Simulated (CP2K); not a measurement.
Two runs for the C K edge of N-methylpyrrole. Run A: CP2K XAS_TDP, all-electron GAPW, PBEh(45%), aug-cc-pVDZ, TDA, no relativity. Run B differs in one setting.

First lines with a strength over 0.0015. A:

| atom | energy (eV) | states | strength, one atom |
| --- | --- | --- | --- |
| C1 (bonded to N and 3 H) | 284.77 | 1 | 0.0093 |
|  | 285.19 | 1 | 0.0178 |
|  | 285.50 | 1 | 0.0254 |
|  | 285.74 | 1 | 0.0129 |
|  | 286.56 | 1 | 0.0056 |
| C3 (bonded to C, N and H), 2 alike | 282.61 | 1 | 0.0493 |
|  | 284.49 | 1 | 0.0101 |
|  | 285.30 | 1 | 0.0031 |
|  | 285.68 | 1 | 0.0041 |
|  | 285.97 | 1 | 0.0022 |
| C4 (bonded to 2 C and H), 2 alike | 282.20 | 1 | 0.0485 |
|  | 283.81 | 1 | 0.0076 |
|  | 284.12 | 1 | 0.0042 |
|  | 284.37 | 1 | 0.0017 |
|  | 285.36 | 1 | 0.0032 |

B:

| atom | energy (eV) | states | strength, one atom |
| --- | --- | --- | --- |
| C1 (bonded to N and 3 H) | 291.15 | 1 | 0.0091 |
|  | 291.58 | 1 | 0.0174 |
|  | 291.88 | 1 | 0.0249 |
|  | 292.13 | 1 | 0.0126 |
|  | 292.94 | 1 | 0.0055 |
| C3 (bonded to C, N and H), 2 alike | 288.12 | 1 | 0.0484 |
|  | 290.00 | 1 | 0.0099 |
|  | 290.81 | 1 | 0.0031 |
|  | 291.19 | 1 | 0.0040 |
|  | 291.48 | 1 | 0.0022 |
| C4 (bonded to 2 C and H), 2 alike | 287.99 | 1 | 0.0476 |
|  | 289.59 | 1 | 0.0075 |
|  | 289.90 | 1 | 0.0041 |
|  | 290.15 | 1 | 0.0017 |
|  | 291.14 | 1 | 0.0032 |

Which was it: the functional, GW2X switched on, scalar relativity switched on, the basis?

GW2X switched on. GW2X shifts an atom's lines together and keeps their spacings. Against PBEh(45%) in aug-cc-pVDZ, the leading lines move by +6.38 eV (C1, to 291.15), +5.51 eV (C3, to 288.12) and +5.79 eV (C4, to 287.99).

Wall times in the study that this comes from, which may hold more runs than are used here (CP2K, core-level spectrum, PBEh(45%), all-electron, C5H7N, 13 atoms, basis aug-cc-pVDZ): 2 runs, 39 to 91 s each, on 2 threads of Intel Xeon Platinum 8559C (Emerald Rapids), shared host.

[Hosts, paths, dates, database ids (printed as entryN), source tags and the programs' standing remarks are cut or masked in the printed files.]
